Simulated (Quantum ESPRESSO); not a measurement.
# 2H-MoSe2, 1 layer, stepped through biaxial strain, part 6 of 7

What law, if any, do the results for 2H-MoSe2, 1 layer follow against biaxial strain?

Quantum ESPRESSO 7.5; plane-wave DFT, PBE, GBRV ultrasoft pseudopotentials.

So far. Step 8 (Band structure, -4 %): Along this path the valence top lies at K and the conduction bottom between K and Γ. Step 9 (Relaxing the ions, -3 %): The relaxation lowers the energy by 7 meV an atom.

## (12) Relaxation with pw.x, 3 %

Level of this step: plane-wave DFT, PBE, GBRV ultrasoft pseudopotentials (Quantum ESPRESSO 7.5).

Contents of m7.relax.in:

```
&control
  prefix = 'm7.relax'
  outdir = './out'
  pseudo_dir = './pseudo'
  nstep = 40
  forc_conv_thr = 0.0003
  calculation = 'relax'
  tstress = .true.
/
&system
  ibrav = 0
  nat = 3
  ntyp = 2
  ecutwfc = 50
  ecutrho = 250
  occupations = 'smearing'
  smearing = 'fd'
  degauss = 0.002
/
&electrons
  conv_thr = 1e-09
  mixing_beta = 0.4
  electron_maxstep = 120
  mixing_mode = 'plain'
/
&ions
/
ATOMIC_SPECIES
  Se  78.9710  se_pbe_v1.uspp.F.UPF
  Mo  95.9500  mo_pbe_v1.uspp.F.UPF
CELL_PARAMETERS angstrom
  3.41788514167000 0.00000000000000 0.00000000000000
  -1.70894257032000 2.95997535955000 0.00000000000000
  0.00000000000000 0.00000000000000 18.53106367400000
ATOMIC_POSITIONS crystal
  Se  0.333333333300 0.666666666700 0.409929384600
  Mo  0.000000000000 0.000000000000 0.500000000000
  Se  0.333333333300 0.666666666700 0.590070615400
K_POINTS automatic
  12 12 1 0 0 0
```

Started as:

```bash
OMP_NUM_THREADS=1 mpirun -n 4 pw.x -nk 4 -in m7.relax.in > m7.relax.out
```

Log:

```text
[banner, memory and clock lines left out]
Program PWSCF v.7.5 starts
[...]
Message from routine setup:
[...]
number of electrons       =        26.00
     number of Kohn-Sham states=           17
     kinetic-energy cutoff     =      50.0000  Ry
     charge density cutoff     =     250.0000  Ry
[...]
number of k points=    19  Fermi-Dirac smearing, width (Ry)=  0.0020
[...]
Dense  grid:    84441 G-vectors     FFT dimensions: (  36,  36, 180)
[...]
negative rho (up, down):  2.363E-03 0.000E+00
     Starting wfcs are   21 randomized atomic wfcs
[...]
negative rho (up, down):  2.440E-03 0.000E+00
[...]
estimated scf accuracy    <       0.13946596 Ry
[...]
negative rho (up, down):  2.397E-03 0.000E+00
[...]
estimated scf accuracy    <       0.29669404 Ry
[...]
negative rho (up, down):  2.418E-03 0.000E+00
[...]
estimated scf accuracy    <       0.00780745 Ry
[...]
negative rho (up, down):  2.430E-03 0.000E+00
[...]
estimated scf accuracy    <       0.00093037 Ry
[...]
negative rho (up, down):  2.431E-03 0.000E+00
[...]
estimated scf accuracy    <       0.00019040 Ry
[...]
negative rho (up, down):  2.433E-03 0.000E+00
[...]
estimated scf accuracy    <       0.00003792 Ry
[...]
negative rho (up, down):  2.435E-03 0.000E+00
[...]
estimated scf accuracy    <       0.00000110 Ry
[...]
negative rho (up, down):  2.436E-03 0.000E+00
[...]
estimated scf accuracy    <       0.00000008 Ry
[...]
negative rho (up, down):  2.437E-03 0.000E+00
[...]
estimated scf accuracy    <       0.00000005 Ry
[...]
negative rho (up, down):  2.438E-03 0.000E+00
[...]
the Fermi energy is     0.2556 ev
!    total energy              =    -226.68928729 Ry
     estimated scf accuracy    <          8.3E-10 Ry
     smearing contrib. (-TS)   =      -0.00000000 Ry
     internal energy E=F+TS    =    -226.68928729 Ry
[...]
one-electron contribution =    -847.79041832 Ry
     hartree contribution      =     425.03860616 Ry
     xc contribution           =     -78.66188821 Ry
     ewald contribution        =     274.72441309 Ry
     convergence has been achieved in  10 iterations
     negative rho (up, down):  2.438E-03 0.000E+00
[...]
Total force =     0.027445     Total SCF correction =     0.000062
[...]
negative rho (up, down):  2.438E-03 0.000E+00
[...]
negative rho (up, down):  2.448E-03 0.000E+00
[...]
negative rho (up, down):  2.446E-03 0.000E+00
[...]
estimated scf accuracy    <       0.00003678 Ry
[...]
negative rho (up, down):  2.445E-03 0.000E+00
[...]
estimated scf accuracy    <       0.00007023 Ry
[...]
negative rho (up, down):  2.445E-03 0.000E+00
[...]
estimated scf accuracy    <       0.00000483 Ry
[...]
negative rho (up, down):  2.444E-03 0.000E+00
[...]
estimated scf accuracy    <       0.00000041 Ry
[...]
negative rho (up, down):  2.444E-03 0.000E+00
[...]
estimated scf accuracy    <       0.00000004 Ry
[...]
negative rho (up, down):  2.444E-03 0.000E+00
[...]
estimated scf accuracy    <       0.00000002 Ry
[...]
negative rho (up, down):  2.444E-03 0.000E+00
[...]
the Fermi energy is     0.2733 ev
!    total energy              =    -226.68992790 Ry
     estimated scf accuracy    <          4.2E-10 Ry
     smearing contrib. (-TS)   =      -0.00000000 Ry
     internal energy E=F+TS    =    -226.68992790 Ry
[...]
one-electron contribution =    -850.06315077 Ry
     hartree contribution      =     426.16862734 Ry
     xc contribution           =     -78.67632563 Ry
     ewald contribution        =     275.88092116 Ry
     convergence has been achieved in   7 iterations
     negative rho (up, down):  2.444E-03 0.000E+00
[...]
Total force =     0.019194     Total SCF correction =     0.000044
[...]
negative rho (up, down):  2.444E-03 0.000E+00
[...]
negative rho (up, down):  2.455E-03 0.000E+00
[...]
negative rho (up, down):  2.454E-03 0.000E+00
[...]
estimated scf accuracy    <       0.00004330 Ry
[...]
negative rho (up, down):  2.452E-03 0.000E+00
[...]
estimated scf accuracy    <       0.00008666 Ry
[...]
negative rho (up, down):  2.450E-03 0.000E+00
[...]
estimated scf accuracy    <       0.00000477 Ry
[...]
negative rho (up, down):  2.450E-03 0.000E+00
[...]
estimated scf accuracy    <       0.00000042 Ry
[...]
negative rho (up, down):  2.449E-03 0.000E+00
[...]
estimated scf accuracy    <       0.00000003 Ry
[...]
negative rho (up, down):  2.450E-03 0.000E+00
[...]
estimated scf accuracy    <       0.00000001 Ry
[...]
negative rho (up, down):  2.450E-03 0.000E+00
[...]
estimated scf accuracy    <          1.8E-10 Ry
[...]
negative rho (up, down):  2.450E-03 0.000E+00
[...]
the Fermi energy is     0.2287 ev
!    total energy              =    -226.69036689 Ry
     estimated scf accuracy    <          2.7E-11 Ry
     smearing contrib. (-TS)   =      -0.00000000 Ry
     internal energy E=F+TS    =    -226.69036689 Ry
[...]
one-electron contribution =    -852.56228343 Ry
     hartree contribution      =     427.41043263 Ry
     xc contribution           =     -78.69237845 Ry
     ewald contribution        =     277.15386236 Ry
     convergence has been achieved in   8 iterations
     negative rho (up, down):  2.450E-03 0.000E+00
[...]
Total force =     0.009838     Total SCF correction =     0.000011
[...]
negative rho (up, down):  2.450E-03 0.000E+00
[...]
negative rho (up, down):  2.462E-03 0.000E+00
[...]
negative rho (up, down):  2.460E-03 0.000E+00
[...]
estimated scf accuracy    <       0.00004818 Ry
[...]
negative rho (up, down):  2.457E-03 0.000E+00
[...]
estimated scf accuracy    <       0.00009621 Ry
[...]
negative rho (up, down):  2.455E-03 0.000E+00
[...]
estimated scf accuracy    <       0.00000480 Ry
[...]
negative rho (up, down):  2.454E-03 0.000E+00
[...]
estimated scf accuracy    <       0.00000045 Ry
[...]
negative rho (up, down):  2.454E-03 0.000E+00
[...]
estimated scf accuracy    <       0.00000003 Ry
[...]
negative rho (up, down):  2.454E-03 0.000E+00
[...]
estimated scf accuracy    <          8.1E-09 Ry
[...]
negative rho (up, down):  2.454E-03 0.000E+00
[...]
estimated scf accuracy    <          1.4E-10 Ry
[...]
negative rho (up, down):  2.454E-03 0.000E+00
[...]
the Fermi energy is     0.1845 ev
!    total energy              =    -226.69051891 Ry
     estimated scf accuracy    <          2.9E-11 Ry
     smearing contrib. (-TS)   =      -0.00000000 Ry
     internal energy E=F+TS    =    -226.69051891 Ry
[...]
one-electron contribution =    -855.19056524 Ry
     hartree contribution      =     428.71623702 Ry
     xc contribution           =     -78.70947452 Ry
     ewald contribution        =     278.49328382 Ry
     convergence has been achieved in   8 iterations
     negative rho (up, down):  2.454E-03 0.000E+00
[...]
Total force =     0.000319     Total SCF correction =     0.000013
[...]
negative rho (up, down):  2.454E-03 0.000E+00
[...]
negative rho (up, down):  2.454E-03 0.000E+00
[...]
negative rho (up, down):  2.454E-03 0.000E+00
[...]
estimated scf accuracy    <       0.00000005 Ry
[...]
negative rho (up, down):  2.454E-03 0.000E+00
[...]
estimated scf accuracy    <       0.00000009 Ry
[...]
negative rho (up, down):  2.454E-03 0.000E+00
[...]
estimated scf accuracy    <          4.4E-09 Ry
[...]
negative rho (up, down):  2.454E-03 0.000E+00
[...]
estimated scf accuracy    <          4.6E-10 Ry
[...]
negative rho (up, down):  2.454E-03 0.000E+00
[...]
estimated scf accuracy    <          3.0E-11 Ry
[...]
negative rho (up, down):  2.454E-03 0.000E+00
[...]
the Fermi energy is     0.1839 ev
!    total energy              =    -226.69051907 Ry
     estimated scf accuracy    <          2.6E-12 Ry
     smearing contrib. (-TS)   =      -0.00000000 Ry
     internal energy E=F+TS    =    -226.69051907 Ry
[...]
one-electron contribution =    -855.10805544 Ry
     hartree contribution      =     428.67526677 Ry
     xc contribution           =     -78.70893272 Ry
     ewald contribution        =     278.45120233 Ry
     convergence has been achieved in   6 iterations
     negative rho (up, down):  2.454E-03 0.000E+00
[...]
Total force =     0.000006     Total SCF correction =     0.000004
[...]
negative rho (up, down):  2.454E-03 0.000E+00
[...]
```

The job ended after 73 s (4 MPI ranks of Arm Neoverse V1, shared host; peak memory 0.63 GiB).

The steps of the relaxation:

```tsv
step	energy less that of the first step (eV)	largest force (eV/Å)
1	0.0000	0.4990
2	-0.0087	0.3489
3	-0.0147	0.1789
4	-0.0168	0.0058
5	-0.0168	0.0001
```

The atoms that moved most (Å):

```tsv
atom	dx	dy	dz	length
Se3	0.000	0.000	-0.033	0.033
Se1	0.000	0.000	0.033	0.033
```

The relaxed structure:

```xyz
3
Lattice="3.4179 0.0000 0.0000 -1.7089 2.9600 0.0000 0.0000 0.0000 18.5311" Properties=species:S:1:pos:R:3
Se    0.0000    1.9733    7.6295
Mo    0.0000    0.0000    9.2655
Se    0.0000    1.9733   10.9016
```

The relaxation lowers the energy by 6 meV an atom.

This step gave:

- free energy: -3084.2816 eV
- Fermi energy: 0.1839 eV

## (13) Self-consistent run, 3 %

Contents of m7.scf.in:

```
&control
  prefix = 'm7.scf'
  outdir = './out'
  pseudo_dir = './pseudo'
  calculation = 'scf'
  tprnfor = .true.
/
&system
  ibrav = 0
  nat = 3
  ntyp = 2
  ecutwfc = 40
  ecutrho = 200
  occupations = 'smearing'
  smearing = 'fd'
  degauss = 0.002
  nbnd = 17
/
&electrons
  conv_thr = 1e-09
  mixing_beta = 0.4
  electron_maxstep = 120
  mixing_mode = 'plain'
/
ATOMIC_SPECIES
  Se  78.9710  se_pbe_v1.uspp.F.UPF
  Mo  95.9500  mo_pbe_v1.uspp.F.UPF
CELL_PARAMETERS angstrom
  3.41788514167000 0.00000000000000 0.00000000000000
  -1.70894257032000 2.95997535955000 0.00000000000000
  0.00000000000000 0.00000000000000 18.53106367400000
ATOMIC_POSITIONS crystal
  Se  0.333333333300 0.666666666700 0.411714045300
  Mo  0.000000000000 0.000000000000 0.500000000000
  Se  0.333333333300 0.666666666700 0.588285954700
K_POINTS automatic
  12 12 1 0 0 0
```

Started as:

```bash
OMP_NUM_THREADS=1 mpirun -n 4 pw.x -nk 4 -in m7.scf.in > m7.scf.out
```

Log:

```text
[banner, memory and clock lines left out]
Program PWSCF v.7.5 starts
[...]
Message from routine setup:
[...]
number of electrons       =        26.00
     number of Kohn-Sham states=           17
     kinetic-energy cutoff     =      40.0000  Ry
     charge density cutoff     =     200.0000  Ry
[...]
number of k points=    19  Fermi-Dirac smearing, width (Ry)=  0.0020
[...]
Dense  grid:    60607 G-vectors     FFT dimensions: (  30,  30, 160)
[...]
negative rho (up, down):  2.508E-03 0.000E+00
     Starting wfcs are   21 randomized atomic wfcs
[...]
negative rho (up, down):  2.578E-03 0.000E+00
[...]
estimated scf accuracy    <       0.13649514 Ry
[...]
negative rho (up, down):  2.536E-03 0.000E+00
[...]
estimated scf accuracy    <       0.25718939 Ry
[...]
negative rho (up, down):  2.543E-03 0.000E+00
[...]
estimated scf accuracy    <       0.00774284 Ry
[...]
negative rho (up, down):  2.548E-03 0.000E+00
[...]
estimated scf accuracy    <       0.00092156 Ry
[...]
negative rho (up, down):  2.545E-03 0.000E+00
[...]
estimated scf accuracy    <       0.00016656 Ry
[...]
negative rho (up, down):  2.543E-03 0.000E+00
[...]
estimated scf accuracy    <       0.00003022 Ry
[...]
negative rho (up, down):  2.544E-03 0.000E+00
[...]
estimated scf accuracy    <       0.00000136 Ry
[...]
negative rho (up, down):  2.545E-03 0.000E+00
[...]
estimated scf accuracy    <       0.00000008 Ry
[...]
negative rho (up, down):  2.545E-03 0.000E+00
[...]
estimated scf accuracy    <       0.00000004 Ry
[...]
negative rho (up, down):  2.546E-03 0.000E+00
[...]
the Fermi energy is     0.1845 ev
!    total energy              =    -226.68946728 Ry
     estimated scf accuracy    <          2.3E-10 Ry
     smearing contrib. (-TS)   =      -0.00000000 Ry
     internal energy E=F+TS    =    -226.68946728 Ry
[...]
one-electron contribution =    -855.10680206 Ry
     hartree contribution      =     428.67578925 Ry
     xc contribution           =     -78.70965681 Ry
     ewald contribution        =     278.45120234 Ry
     convergence has been achieved in  10 iterations
     negative rho (up, down):  2.546E-03 0.000E+00
[...]
Total force =     0.000103     Total SCF correction =     0.000008
[...]
```

Wall time 11 s (4 MPI ranks); peak memory 0.49 GiB.

Read from the output:

```
free energy                          : -3084.2673 eV
Fermi energy                         : 0.1845 eV
valence top, on the run's zero       : -0.3406 eV
conduction bottom, on the run's zero : 0.7665 eV
gap by band count                    : 1.107 eV
```

## (14) Ground state, 3 %

Level of this step: plane-wave DFT, PBE, PseudoDojo fully relativistic norm-conserving pseudopotentials (Quantum ESPRESSO 7.5).

m7.soc.in, as its differences from the input of step 13:

```diff
@@ -1,3 +1,3 @@
 &control
-  prefix = 'm7.scf'
+  prefix = 'm7.soc'
   outdir = './out'
@@ -11,4 +11,4 @@
   ntyp = 2
-  ecutwfc = 40
-  ecutrho = 200
+  ecutwfc = 78
+  ecutrho = 312
   occupations = 'smearing'
@@ -16,6 +16,8 @@
   degauss = 0.002
-  nbnd = 17
+  noncolin = .true.
+  lspinorb = .true.
+  nbnd = 52
 /
 &electrons
-  conv_thr = 1e-09
+  conv_thr = 1e-07
   mixing_beta = 0.4
@@ -25,4 +27,4 @@
 ATOMIC_SPECIES
-  Se  78.9710  se_pbe_v1.uspp.F.UPF
-  Mo  95.9500  mo_pbe_v1.uspp.F.UPF
+  Se  78.9710  Se.dojo-fr-pbe-0.4-standard.upf
+  Mo  95.9500  Mo.dojo-fr-pbe-0.4-standard.upf
 CELL_PARAMETERS angstrom
@@ -36,2 +38,2 @@
 K_POINTS automatic
-  12 12 1 0 0 0
+  6 6 1 0 0 0
```

Started as:

```bash
OMP_NUM_THREADS=1 mpirun -n 4 pw.x -nk 2 -in m7.soc.in > m7.soc.out
```

Log:

```text
[banner, memory and clock lines left out]
Program PWSCF v.7.5 starts
[...]
Message from routine setup:
[...]
number of electrons       =        46.00
     number of Kohn-Sham states=           52
     kinetic-energy cutoff     =      78.0000  Ry
     charge density cutoff     =     312.0000  Ry
[...]
number of k points=     7  Fermi-Dirac smearing, width (Ry)=  0.0020
[...]
Dense  grid:   117689 G-vectors     FFT dimensions: (  40,  40, 200)
[...]
negative rho (up, down):  2.757E-05 0.000E+00
     Starting wfcs are   56 randomized atomic wfcs
[...]
negative rho (up, down):  7.361E-06 0.000E+00
[...]
estimated scf accuracy    <       0.38824854 Ry
[...]
negative rho (up, down):  5.693E-06 0.000E+00
[...]
estimated scf accuracy    <       0.97725842 Ry
[...]
negative rho (up, down):  1.683E-06 0.000E+00
[...]
estimated scf accuracy    <       0.01503463 Ry
[...]
negative rho (up, down):  3.260E-07 0.000E+00
[...]
estimated scf accuracy    <       0.00500184 Ry
[...]
estimated scf accuracy    <       0.00064260 Ry
[...]
estimated scf accuracy    <       0.00002297 Ry
[...]
estimated scf accuracy    <       0.00002446 Ry
[...]
estimated scf accuracy    <       0.00000021 Ry
[...]
estimated scf accuracy    <       0.00000090 Ry
[...]
the Fermi energy is     0.9677 ev
!    total energy              =    -625.54744341 Ry
     estimated scf accuracy    <       0.00000006 Ry
     smearing contrib. (-TS)   =      -0.00000000 Ry
     internal energy E=F+TS    =    -625.54744341 Ry
[...]
one-electron contribution =   -2570.25921740 Ry
     hartree contribution      =    1280.23648847 Ry
     xc contribution           =    -117.38806259 Ry
     ewald contribution        =     781.86334810 Ry
     convergence has been achieved in  10 iterations
[...]
Total force =     0.002313     Total SCF correction =     0.000448
[...]
```

Wall time 72 s (4 MPI ranks); peak memory 0.96 GiB; 4.8 min of CPU time.

Numbers from this step:

```
free energy                          : -8511.0065 eV
Fermi energy                         : 0.9677 eV
valence top, on the run's zero       : 0.4280 eV
conduction bottom, on the run's zero : 1.508 eV
gap by band count                    : 1.080 eV
```

[end of part 6 of 7]

[Logs are printed without paths, hosts, clocks, repeated set-up lines and the standing remarks that a program may print on its own settings, such as how far it seeks lower states.]

[Hosts, paths, dates, database ids (printed as entryN), source tags and the programs' standing remarks are cut or masked in the printed files.]

[Maps of the electrostatic potential energy from the unnamed code leave out the sawtooth potential of an applied field or a dipole correction, so their vacuum need not be flat; planar profiles and work functions include it.]
